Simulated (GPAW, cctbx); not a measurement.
## W with Ta on a W site: what bonding does to one electron reflection, worked out

W with Ta on a W site, Pm-3m (no. 221), a = 6.3697 Å, b = 6.3697 Å, c = 6.3697 Å, α = 90.00°, β = 90.00°, γ = 90.00°.

| atom | mult. | x | y | z |
| --- | --- | --- | --- | --- |
| W1 | 8 | 0.2514 | 0.2514 | 0.2514 |
| W2 | 3 | 0 | 0 | 1/2 |
| W3 | 3 | 0 | 1/2 | 1/2 |
| W4 | 1 | 1/2 | 1/2 | 1/2 |
| Ta1 | 1 | 0 | 0 | 0 |

The cell is our own: W with Ta on a W site, neutral, in a cell of 16 atoms, repeated periodically, so this is a dense ordered array of defects; cell and atoms are relaxed.

A DFT run (GPAW, PBE, 450 eV, 3×3×3 k-points, Fermi–Dirac width 0.1 eV, spin-polarised) gives the static X-ray structure factor of 022 as 970.191 e for the conventional cell; superposed free atoms give 972.431 e. **Problem.** Find the Fourier component V of the crystal potential and the two-beam extinction distance at 120 kV in both cases.

## 1. Geometry

The cell volume is Ω = 258.44 Å³ and d(022) = 2.2520 Å, so g = 1/d = 0.4440 Å⁻¹.

## 2. The nuclei

Electrons feel nuclei as well as electrons, so the nuclear charges are summed with the same phases.

Phase sums Σ exp(2πi h·x), turned so that the total is real and positive: W +14.998, Ta +1.000. Then F_Z = 74 × (+14.998) + 73 × (+1.000) = 1182.82 e. The electron term has the same sign for this reflection.

## 3. Mott–Bethe

Poisson's equation, term by term, gives V = (e/4πε₀)(F_Z − F)/(πΩg²), with e/4πε₀ = 14.3996 V Å.

The prefactor is 14.3996 × 2.2520²/(π × 258.44) = 0.08995 V per electron. Free atoms: (1182.82 − 972.431) × 0.08995 = 18.924 V. Crystal: (1182.82 − 970.191) × 0.08995 = 19.125 V. F changes by -0.23 % and V by +1.1 %: the same 2.24 e is measured against F_Z − F = 210.4 e in place of F = 972.4 e.

## 4. Extinction distance

In the two-beam case ξ = 1/(λU) with U = 2γm₀eV/h², that is ξ = 150.41 V Å²/(γλV).

At 120 kV, λ = 0.03349 Å and γ = 1.2348. Free atoms: ξ = 192 Å. Crystal: ξ = 190 Å. The thickness fringes go as sin²(πt/ξ), so the two patterns slip by a quarter of a period when t|1/ξ₁ − 1/ξ₀| = 1/4, at t ≈ 451 nm. Thermal motion, absorption and many-beam coupling, left out here, change a real pattern.

## 5. Answer

V(022) is 19.13 V against 18.92 V, and ξ is 190 against 192 Å. Limits: static atoms, two beams.

Run times and hardware (TaW15), on shared hosts:

| program | run | level | atoms | k-mesh | cutoff | hardware | wall time |
| --- | --- | --- | --- | --- | --- | --- | --- |
| GPAW | relaxation | PBE, spin-polarised | 16 | 2×2×2 | 570 eV | 8 MPI ranks of Arm Neoverse V2 | 2.4 min |
| GPAW | SCF and density | PBE, spin-polarised | 16 | 3×3×3 | 450 eV | 8 MPI ranks of Arm Neoverse V2 | 52 s |
| cctbx | structure factors | – | – | – | – | 1 thread of Arm Neoverse V2 | 0.3 s |

Each time is that of one step. Some steps read the files of earlier runs, which need not all be listed here.
